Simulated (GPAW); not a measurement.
## Screening of a field by honeycomb GeSe monolayer

Aim: the dipole that a field along the normal induces in honeycomb GeSe monolayer.

Main program and level: GPAW 26.7.0; GPAW, PAW setups; layer in a repeated cell with vacuum, relaxation of atoms and in-plane cell, in the first sound run; inputs show where later runs differ.

Report form: the programs' logs are mostly left out.

## 1. Starting point

The cell holds 2 atoms: 1 Se and 1 Ge. Cell: a = 3.670 Å, b = 3.670 Å, c = 19.450 Å, α = 90.0°, β = 90.0°, γ = 120.0°. Vacuum lies along c.

## 2. Relaxing the atoms

The atoms are relaxed first, since the surface dipole, and with it the work function, follows the positions of the outer layers.

run.py

```python
import json
import numpy as np
from ase import Atoms
from ase.filters import FrechetCellFilter
from ase.optimize import BFGS
from gpaw import GPAW, PW

slab = Atoms(
    ['Se', 'Ge'],
    positions=[
        [1.83500, 1.05944, 9.00000],
        [-0.00000, 2.11888, 10.45000]],
    cell=[[3.67, 0.0, 0.0], [-1.835, 3.17831, 0.0], [0.0, 0.0, 19.45]],
    pbc=[True, True, True])

slab.calc = GPAW(mode=PW(600), xc='PBE', kpts={'size': (9, 9, 1), 'gamma': True},
                 occupations={'name': 'fermi-dirac', 'width': 0.05}, nbands='200%',
                 convergence={'density': 1e-05}, maxiter=200,
                 symmetry={'tolerance': 1e-3}, txt='slab.txt')
result = {}
# The in-plane cell is free; stress needs a cell that repeats along all three vectors
path = []
opt = BFGS(FrechetCellFilter(slab, mask=[1, 1, 0, 0, 0, 1]), maxstep=0.2)
opt.attach(lambda: path.append((slab.get_potential_energy(), slab.positions.tolist(), slab.get_forces().tolist())))
result['relaxed'] = bool(opt.run(fmax=0.02, steps=45))
result['path'] = path
result['cell'] = slab.cell.tolist()
print('in-plane lattice', slab.cell.cellpar().round(4)[[0, 1, 5]])
energy = slab.get_potential_energy()
fermi = slab.calc.get_fermi_level()
v = slab.calc.get_electrostatic_potential().mean((0, 1)) - fermi
n = slab.calc.get_pseudo_density().mean((0, 1))
L = slab.cell[2, 2]
z = np.arange(len(v)) * L / len(v)
low, high = slab.positions[:, 2].min(), slab.positions[:, 2].max()
below, above = np.interp([low - 6.8, high + 6.8], z, v)
slopes = [np.interp(x, z, np.gradient(v, z)) for x in (low - 6.8, high + 6.8)]
eps = np.array([[slab.calc.get_eigenvalues(k, s) for k in range(len(slab.calc.get_ibz_k_points()))]
                for s in range(slab.calc.get_number_of_spins())]) - fermi
top, bottom = eps[eps < 0].max(), eps[eps > 0].min()
dipole = slab.get_dipole_moment()[2]
print(f'energy {energy:.4f} eV, Fermi level {fermi:.4f} eV, dipole {dipole:.5f} e A')
print(f'potential 6.8 A off the faces, from the Fermi level: lower {below:.4f} eV, upper {above:.4f} eV')
print(f'slope of the potential there: lower {slopes[0]:.5f}, upper {slopes[1]:.5f} eV/A')
print(f'nearest levels on the mesh: {top:.4f} and {bottom:.4f} eV')
print('magnetic moment', round(slab.get_magnetic_moment(), 3))
result.update(energy=energy, fermi=fermi, dipole=dipole, below=below, above=above, slopes=slopes, edges=[top, bottom],
              z=z.tolist(), v=v.tolist(), n=n.tolist(), positions=slab.positions.tolist(),
              forces=slab.get_forces(apply_constraint=False).tolist(), moments=slab.get_magnetic_moments().tolist())
json.dump(result, open('result.json', 'w'))
```

On the command line:

```sh
$ OMP_NUM_THREADS=1 OPENBLAS_NUM_THREADS=1 python run.py
```

Run time: 33 s. Hardware: 1 thread of Arm Neoverse V2, shared host; peak memory 0.27 GiB.

Numbers from this step:

* dipole along the normal: 0.03909 e·Å
* levels nearest the Fermi level on the mesh: -1.132, 1.167 eV from the Fermi level

Table of electrostatic potential energy of an electron (without an applied field's), less the Fermi level, planar mean by z:

```
z (Å)  electrostatic potential energy of an electron (without an applied field's), less the Fermi level, planar mean (eV)
  0.0                                                                                                                4.71
  0.5                                                                                                                4.72
  1.0                                                                                                                4.74
  1.5                                                                                                                4.75
  2.0                                                                                                                4.77
  2.5                                                                                                                4.78
  3.0                                                                                                                4.80
  3.5                                                                                                                4.81
  4.0                                                                                                                4.83
  4.5                                                                                                                4.84
  5.0                                                                                                                4.86
  5.5                                                                                                                4.87
  6.0                                                                                                                4.88
  6.5                                                                                                                4.87
  7.0                                                                                                                4.79
  7.5                                                                                                                4.40
  8.0                                                                                                                2.64
  8.5                                                                                                               -4.43
  9.0                                                                                                               -16.3
  9.5                                                                                                               -7.38
 10.0                                                                                                               -7.44
 10.5                                                                                                               -13.1
 11.0                                                                                                               -3.51
 11.5                                                                                                                2.14
 12.0                                                                                                                3.84
 12.5                                                                                                                4.32
 13.0                                                                                                                4.46
 13.5                                                                                                                4.51
 14.0                                                                                                                4.53
 14.5                                                                                                                4.55
 15.0                                                                                                                4.57
 15.5                                                                                                                4.58
 16.0                                                                                                                4.60
 16.5                                                                                                                4.61
 17.0                                                                                                                4.63
 17.5                                                                                                                4.65
 18.0                                                                                                                4.66
 18.5                                                                                                                4.68
 19.0                                                                                                                4.69
```

Pseudo valence density, planar mean against z:

```
z (Å)  pseudo valence density, planar mean (e/Å³)
 0.00                                      9.5e-7
 0.52                                     -9.0e-7
 1.04                                      8.0e-7
 1.56                                     -6.3e-7
 2.08                                      4.4e-7
 2.60                                           0
 3.13                                           0
 3.65                                      9.4e-7
 4.17                                      1.2e-6
 4.69                                      9.4e-6
 5.21                                      3.3e-5
 5.73                                      1.5e-4
 6.25                                      6.5e-4
 6.77                                     0.00294
 7.29                                      0.0137
 7.81                                      0.0637
 8.34                                       0.233
 8.86                                       0.225
 9.38                                       0.385
 9.90                                       0.345
10.42                                      0.0206
10.94                                       0.222
11.46                                      0.0873
11.98                                      0.0248
12.50                                     0.00642
13.02                                     0.00164
13.55                                      4.2e-4
14.07                                      1.1e-4
14.59                                      2.7e-5
15.11                                      8.0e-6
15.63                                      1.4e-6
16.15                                      5.8e-7
16.67                                           0
17.19                                     -4.3e-7
17.71                                      6.8e-7
18.23                                     -8.2e-7
18.76                                      9.2e-7
19.28                                     -9.5e-7
```

The atoms hardly moved: the energy changed by under 0.1 meV. The largest force left on a free atom is 0.0041 eV/Å.

## 3. The slab's potential

With the geometry fixed, the planar mean of the potential gives the vacuum level on each side.

This step: GPAW, PAW setups; slab in vacuum (GPAW 26.7.0).

Edit run.py of step 2 so:

```diff
@@ -3,4 +3,2 @@
 from ase import Atoms
-from ase.filters import FrechetCellFilter
-from ase.optimize import BFGS
 from gpaw import GPAW, PW
@@ -10,20 +8,13 @@
     positions=[
-        [1.83500, 1.05944, 9.00000],
-        [-0.00000, 2.11888, 10.45000]],
-    cell=[[3.67, 0.0, 0.0], [-1.835, 3.17831, 0.0], [0.0, 0.0, 19.45]],
-    pbc=[True, True, True])
+        [1.83375, 1.05872, 9.00000],
+        [0.00000, 2.11743, 10.44662]],
+    cell=[[3.6675, 0.0, 0.0], [-1.83375, 3.17614, 0.0], [0.0, 0.0, 19.4466]],
+    pbc=[True, True, False])
 
-slab.calc = GPAW(mode=PW(600), xc='PBE', kpts={'size': (9, 9, 1), 'gamma': True},
+slab.calc = GPAW(mode=PW(400), xc='PBE', kpts={'size': (9, 9, 1), 'gamma': True},
                  occupations={'name': 'fermi-dirac', 'width': 0.05}, nbands='200%',
                  convergence={'density': 1e-05}, maxiter=200,
+                 poissonsolver={'dipolelayer': 'xy'},
                  symmetry={'tolerance': 1e-3}, txt='slab.txt')
 result = {}
-# The in-plane cell is free; stress needs a cell that repeats along all three vectors
-path = []
-opt = BFGS(FrechetCellFilter(slab, mask=[1, 1, 0, 0, 0, 1]), maxstep=0.2)
-opt.attach(lambda: path.append((slab.get_potential_energy(), slab.positions.tolist(), slab.get_forces().tolist())))
-result['relaxed'] = bool(opt.run(fmax=0.02, steps=45))
-result['path'] = path
-result['cell'] = slab.cell.tolist()
-print('in-plane lattice', slab.cell.cellpar().round(4)[[0, 1, 5]])
 energy = slab.get_potential_energy()
```

Wall time 8.3 s (1 thread); peak memory 0.17 GiB.

Numbers from this step:

| Quantity | Value |
| --- | --- |
| dipole along the normal | 0.03126 e·Å |
| levels nearest the Fermi level on the mesh | -1.088, 1.212 eV from the Fermi level |
| upper work function | 4.517 eV |
| lower work function | 4.993 eV |
| upper ionisation energy | 5.605 eV |

Table of electrostatic potential energy of an electron (without an applied field's), less the Fermi level, planar mean by z:

z (Å), electrostatic potential energy of an electron (without an applied field's), less the Fermi level, planar mean (eV) and a bar from the least value:
```
      0.0        4.8 ##############################
      0.5        5.0 ##############################
      1.0        5.0 ##############################
      1.5        5.0 ##############################
      2.0        5.0 ##############################
      2.5        5.0 ##############################
      3.0        5.0 ##############################
      3.5        5.0 ##############################
      4.0        5.0 ##############################
      4.5        5.0 ##############################
      5.0        5.0 ##############################
      5.5        5.0 ##############################
      6.0        5.0 ##############################
      6.5        5.0 ##############################
      7.0        4.9 ##############################
      7.5        4.5 #############################
      8.0        2.7 ###########################
      8.5       -4.5 #################
      9.0      -16.2 
      9.5       -7.3 #############
     10.0       -7.5 ############
     10.5      -12.9 #####
     11.0       -3.4 ##################
     11.5        2.2 ##########################
     12.0        3.9 ############################
     12.5        4.3 #############################
     13.0        4.5 #############################
     13.5        4.5 #############################
     14.0        4.5 #############################
     14.5        4.5 #############################
     15.0        4.5 #############################
     15.5        4.5 #############################
     16.0        4.5 #############################
     16.5        4.5 #############################
     17.0        4.5 #############################
     17.5        4.5 #############################
     18.0        4.5 #############################
     18.5        4.5 #############################
     19.0        4.5 #############################
```

The pseudo valence density, planar mean oscillates, so the rows of the table below give means over windows of 1 Å about each position, cut where the curve ends. Its maxima inside the range that stand out by 2 % of the span (Å: e/Å³): 8.6: 0.317, 9.5: 0.391, 11.0: 0.209. Its minima: 9.1: 0.208, 10.4: 0.0410.

Table of pseudo valence density, planar mean by z; means over each step:

```
z (Å)  pseudo valence density, planar mean (e/Å³)
    5                                      2.8e-5
    6                                      4.6e-4
    7                                     0.00873
    8                                       0.130
    9                                       0.286
   10                                       0.256
   11                                       0.144
   12                                      0.0313
   13                                     0.00242
   14                                      1.8e-4
   15                                      1.3e-5
```

The layer is gapped, so the Fermi level lies somewhere inside the gap, set by smearing and numerics, and these work functions are no property of the material; the band edges below the vacuum level are. The potential is flat to 1.1e-4 eV/Å where it is read, so the vacuum is wide enough.

[end of part 1 of 3]

[Logs are printed without paths, hosts, clocks, repeated set-up lines and the standing remarks that a program may print on its own settings, such as how far it seeks lower states.]

[Hosts, paths, dates, database ids (printed as entryN), source tags and the programs' standing remarks are cut or masked in the printed files.]
